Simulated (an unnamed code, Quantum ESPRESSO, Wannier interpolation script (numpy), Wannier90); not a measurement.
# free-standing square Fe monolayer, spacing 2.394 A: Hall conductivities by two programs, part 2 of 2

Aim: run one cell of free-standing square Fe monolayer, spacing 2.394 A through two programs and see how far the Hall conductivities agree.

unnamed code, and Quantum ESPRESSO with Wannier90; PBE, plane waves, spinors with spin–orbit coupling; Wannier interpolation.

So far. Step 4 (Berry-phase sums): On the meshes from coarse to fine the spin Hall component z:xy at 200 K reads -0.198, -0.198 and -0.198 (hbar/e) e²/h. The last step changes it by under 1 %, so at the Fermi energy the sum has settled for this model. Step 5 (The state with spin–orbit coupling, Quantum ESPRESSO): The run ends ferromagnetic, in the typed pattern.

## (8) Wannier90

Level of this step: PBE plane-wave DFT on spinors with spin-orbit coupling, PseudoDojo norm-conserving fully relativistic potentials; Wannier functions (Wannier90).

The subspace is chosen for smoothness across the zone with the frozen states kept; with no localisation steps the functions are the projections of the trial orbitals on that subspace.

w.win reads:

```
num_wann = 18
num_bands = 81
exclude_bands = 1-8
dis_win_max = 27.49
dis_froz_max = 2.0
dis_num_iter = 100
dis_conv_tol = 1e-7
dis_mix_ratio = 0.8
num_iter = 0
conv_tol = 1e-6
conv_window = 4
num_print_cycles = 50
guiding_centres = true
spinors = true
spn_formatted = true
write_u_matrices = true
begin projections
f=0.000000,0.000000,0.500000:s;p;d
end projections
begin unit_cell_cart
ang
 2.39400000 0.00000000 0.00000000
 0.00000000 2.39400000 0.00000000
 0.00000000 0.00000000 14.00000000
end unit_cell_cart
begin atoms_frac
Fe 0.00000000 0.00000000 0.50000000
end atoms_frac
mp_grid = 6 6 1
begin kpoints
 0.0000000000 0.0000000000 0.0000000000
 0.0000000000 0.1666666667 0.0000000000
 0.0000000000 0.3333333333 0.0000000000
 ... (the rest of the uniform mesh)
end kpoints
```

Started as:

```bash
$ OMP_NUM_THREADS=1 mpirun -n 2 wannier90.x w > wannier90.out
```

Log:

```text
[excerpt: banners, tables of k-points and intermediate centres left out]
                                    SYSTEM
                                    ------
                              Lattice Vectors (Ang)
                    a_1     2.394000   0.000000   0.000000
                    a_2     0.000000   2.394000   0.000000
                    a_3     0.000000   0.000000  14.000000
                   Unit Cell Volume:      80.23730  (Ang^3)
                        Reciprocal-Space Vectors (Ang^-1)
                    b_1     2.624555   0.000000   0.000000
[...]
 All done: wannier90 exiting
```

Wannier90's subspace iteration was stopped at its cap, which is common practice; the check of the interpolation is the first test of the model.

Read from the output:

```yaml
gauge_invariant_spread: 16.30 Å²
diagonal_spread: 0.6902 Å²
off_diagonal_spread: 9.574 Å²
total_spread: 26.56 Å²
```

Interpolated by postw90 (geninterp) along a path through the zone, the model misses the run's bands near the Fermi energy by 38 meV r.m.s. (261 meV at most).

## (9) Berry-phase sums

The same sums are made on Wannier90's model.

A script takes Wannier90's subspace and gauge as they are, with no iterations of its own, and reads the exact spin matrices. Pairs of states closer than 0.02 eV are damped in the spin and orbital sums (the key broadening serves the optics alone). Meshes are rounded to multiples of the Wannier mesh, and the results are averaged over the point group, which imposes its zeros and equalities. The cell holds 14.0 Å along the normal, vacuum included. Logs give S/cm of that cell; tables and results give the sheet's conductance, and components with a current or field along the normal have no meaning. The axis is that of the majority spin, which the programs print as a positive magnetization.

berry.in reads:

```
seed = w
model = wannier90
reduce_mesh = true
fermi_energy = -0.99885
temperature = 200
threads = 2
electrons = 8
moments = -0.000 0.000 2.782
meshes = 66 66 1  144 144 1  216 216 1
outer_window = -6.9 27.49
frozen_window = -6.9 2.0
broadening = 0.05
plane = -0.5 -0.5 -0.0  1 0 0  0 1 0
plane_points = 61
node_window = 0.2
node_mesh = 14
```

Started as:

```bash
$ python berry.py berry.in
```

Log:

```text
Wannier interpolation of Berry-phase quantities

 bands 81, functions 18, k-points 36 (6 6 1), neighbours 6
 states in the outer window: 48 to 80; frozen: 9 to 14
 subspace: Omega_I = 16.2974 A^2 [...]; least singular value of the projections 2.72e-03; [...]; share on the trial orbitals 0.9555
 total spread 26.5618 A^2
   n      centre (A)                     spread (A^2)
   1    0.0000    0.0000    7.0000     1.9777
   2    0.0000    0.0000    7.0000     2.1670
   3    0.0000    0.0000    7.0000     2.6622
   4    0.0000    0.0000    7.0000     2.6691
   5    0.0000    0.0000    7.0000     2.4496
   6    0.0002    0.0000    7.0000     3.0885
[...]
sums are averaged over 16 operations of the point group (8 with time reversal)
 Fermi level of the model for 8 electrons at 200 K: -1.0369 eV (-38 meV from the typed one)
 model ready after 1 s

 anomalous Hall conductivity at the Fermi level (S/cm)
   mesh            T = 0: yz          zx          xy    |  T: yz          zx          xy       seconds   points summed
   66   66    1          0.0         0.0      -279.6  |         0.0         0.0      -257.8       1.2      4356
  144  144    1          0.0         0.0      -278.5  |         0.0         0.0      -255.8       0.9      3276
  216  216    1          0.0         0.0      -275.8  |         0.0         0.0      -255.8       1.8      6840
 mesh 66 66 1: spin Hall z:xy x:yz y:zx     -61.2      -1.3      22.6; orbital     529.7    -235.8     -12.3; Nernst   0.000   0.000  -0.005
 mesh 144 144 1: spin Hall z:xy x:yz y:zx     -61.0      -1.3      22.4; orbital     529.8    -236.2     -12.3; Nernst   0.000   0.000   0.002
 mesh 216 216 1: spin Hall z:xy x:yz y:zx     -61.0      -1.3      22.4; orbital     529.8    -236.0     -12.3; Nernst   0.000   0.000   0.011
 largest part removed by the averaging on the shifted mesh 66 66 1 (noise of model and mesh): ahc 0, shc 1, ohc 0

 at the Fermi level, T = 200 K: states below 8.000, density of states 1.507 /eV a cell
 anomalous Nernst conductivity yz zx xy (A/(m K)):     0.000     0.000     0.011
 plasma energies xx yy zz (eV):    3.982    3.982    0.000
 spin moment of the model (muB):    0.000    0.000    2.885
 orbital moment about the atoms (muB):   0.0000   0.0000   0.0836
 spin Hall conductivity ((hbar/e) S/cm); rows current, columns field
   x         0.0        0.0        0.0
             0.0        0.0       -1.3
             0.0      -22.4        0.0
   y         0.0        0.0        1.3
             0.0        0.0        0.0
            22.4        0.0        0.0
   z         0.0      -61.0        0.0
            61.0        0.0        0.0
             0.0        0.0        0.0
 orbital (atom-centred) Hall conductivity ((hbar/e) S/cm); rows current, columns field
   x         0.0        0.0        0.0
             0.0        0.0     -236.0
             0.0       12.3        0.0
   y         0.0        0.0      236.0
             0.0        0.0        0.0
           -12.3        0.0        0.0
   z         0.0      529.8        0.0
          -529.8        0.0        0.0
             0.0        0.0        0.0
[...]
curvature map on 61 x 61 points: largest |Omega| x y z (A^2)        0.0        0.0       84.7

 touching points of neighbouring bands within 0.2 eV: 7 found (0 s; the search isn't exhaustive)
    k (fractional)              lower band  E-EF (eV)  Chern number
  -0.1341   0.0265   0.0000        9       0.067 line or unresolved
   0.0266  -0.1341   0.0000        9       0.067 line or unresolved
   0.1496  -0.3463   0.0000        8      -0.180 line or unresolved
  -0.3463   0.1498   0.0000        8      -0.180 line or unresolved
   0.1334   0.0305   0.0000        9       0.068 line or unresolved
   0.0302   0.1335   0.0000        9       0.068 line or unresolved
   0.0989   0.0995   0.0000        9       0.091 line or unresolved

 done after 6 s
```

The job ended after 6.3 s (2 threads; peak memory 0.16 GiB; 11 s of CPU time).

Counting electrons on the dense mesh moves the Fermi energy by -38 meV from the typed one; the mesh and smearing of the self-consistent run and the miss of the model all enter. All sums of the script use the moved value.

The model follows the run's bands within 1.5 eV of the Fermi energy to 38 meV r.m.s. and 261 meV at worst, inside the 50 and 400 meV that were set as limits.

On the meshes from coarse to fine the Hall conductance at 200 K reads -0.931, -0.925 and -0.924 e²/h. The last step changes it by under 1 %, so at the Fermi energy the sum has settled for this model.

On the meshes from coarse to fine the spin Hall component z:xy at 200 K reads -0.221, -0.220 and -0.220 (hbar/e) e²/h. The last step changes it by under 1 %, so at the Fermi energy the sum has settled for this model.

## (10) The two chains compared

Potentials: norm-conserving in the unnamed code, norm-conserving in Quantum ESPRESSO (the same PseudoDojo files). Cutoffs 980 and 843.6 eV, self-consistent meshes 11×11×1 and 9×9×1, smearing 0.05 and 0.136 eV.

```csv
quantity,unnamed code,Quantum ESPRESSO
"Hall conductivity, xy (e²/h)",-0.896,-0.924
spin Hall conductivity ((hbar/e) e²/h),-0.198,-0.22
"miss along the path near the Fermi energy, r.m.s. (eV)",0.03127,0.0379
```

The runs together. Anomalous Hall conductivity against shift of the Fermi energy, zero at the neutral filling:

```csv
shift of the Fermi energy (eV),unnamed code (e²/h),Quantum ESPRESSO (e²/h)
-1.50,-1.25,-1.51
-1.40,-0.814,-1.04
-1.35,-0.434,-1.03
-1.25,-0.239,-0.256
-1.20,-0.215,-0.219
-1.10,-0.196,-0.201
-1.00,-0.188,-0.197
-0.95,-0.162,-0.184
-0.85,0.067,0.031
-0.75,-0.239,-0.265
-0.70,-0.339,-0.402
-0.60,-0.837,-1.44
-0.55,-1.64,-1.77
-0.45,-0.92,-0.568
-0.35,-0.562,-0.508
-0.30,-0.656,-0.62
-0.20,-1.21,-1.02
-0.10,-1.03,-1.01
-0.05,-0.953,-0.824
0.00,-0.895,-0.924
0.05,-0.512,-0.73
0.10,-0.268,-0.382
0.20,-0.166,-0.2
0.30,-0.136,-0.162
0.35,-0.127,-0.149
0.45,-0.051,-0.069
0.55,0.042,-0.046
0.60,-0.041,-0.053
0.70,-0.067,-0.071
0.75,-0.069,-0.072
0.85,-0.076,-0.074
0.95,-0.078,-0.075
1.00,-0.08,-0.076
1.10,-0.081,-0.076
1.20,-0.064,-0.068
1.25,-0.059,-0.072
1.35,-0.08,-0.107
1.40,-0.083,-0.117
1.50,-0.082,-0.169
```

## (11) A check by hand

The log gives -255.8 S/cm for a cell 14.00 Å high. A sheet's conductance is that value times the height: -255.8 S/cm × 14.00×10⁻⁸ cm = -3.581×10⁻⁵ S. One quantum is e²/h = 3.874×10⁻⁵ S, so the sheet carries -0.924 e²/h, whatever the vacuum.

## (12) Summary of results

```json
{
  "Hall conductivity, xy, the unnamed code": "-0.896 e²/h",
  "Hall conductivity, xy, Quantum ESPRESSO": "-0.924 e²/h",
  "spin Hall conductivity, the unnamed code": "-0.198 (hbar/e) e²/h",
  "spin Hall conductivity, Quantum ESPRESSO": "-0.22 (hbar/e) e²/h"
}
```

**Reading.** The Hall conductivities, -0.896 and -0.924, differ by 3.0 % of the larger. The spin Hall conductivities, -0.198 and -0.22, differ by 10.0 % of the larger. A shift of the Fermi energy by ±0.1 eV moves the largest component of the unnamed-code model between -1.03 and -0.268 e²/h, so doping, disorder or another functional can change it much. Leaving out the off-diagonal position elements (the tight-binding limit) moves the Hall vector by 0.47 %. Over the scan the two curves (xy) lie furthest apart at a shift of -0.50 eV (-1.71 against -0.965), which is 42 % of the larger curve's peak. Both models are summed by one script on like meshes, so this tests the states and the Wannier functions, not the sum. The spin operators differ too: projected for the unnamed code, exact for Quantum ESPRESSO. From the self-consistent run with spin–orbit coupling to the sums, without any relaxation, topology or separate path step: 5.7 core-minutes on shared hosts (the first). The self-consistent runs give net moments of 2.94 and 2.83 μB a cell. In the results only the spin Hall component with the spin along the moments is given; where spin–orbit splittings are small, it also hangs on the damping of close pairs (0.02 eV here). Only the intrinsic part is computed; wherever there are carriers, scattering adds side-jump and skew parts of either sign. The typed magnetic state was kept; it was not shown to be the lowest, and a real sample may order otherwise. The atoms were not relaxed.

[Logs and program files are shortened in this print: banners, set-up blocks, solver, clock and traceback lines can be left out without a mark of their own.]

[Logs are printed without paths, hosts, clocks, repeated set-up lines and the standing remarks that a program may print on its own settings, such as how far it seeks lower states.]

[Hosts, paths, dates, database ids (printed as entryN), source tags and the programs' standing remarks are cut or masked in the printed files.]

[Where a cell is said to come from a database of computed structures, the database is the Materials Project.]

[Lattice constants of own cells that a recipe calls measured were typed without a cited source.]

[This study's Quantum ESPRESSO runs used version 7.5.]
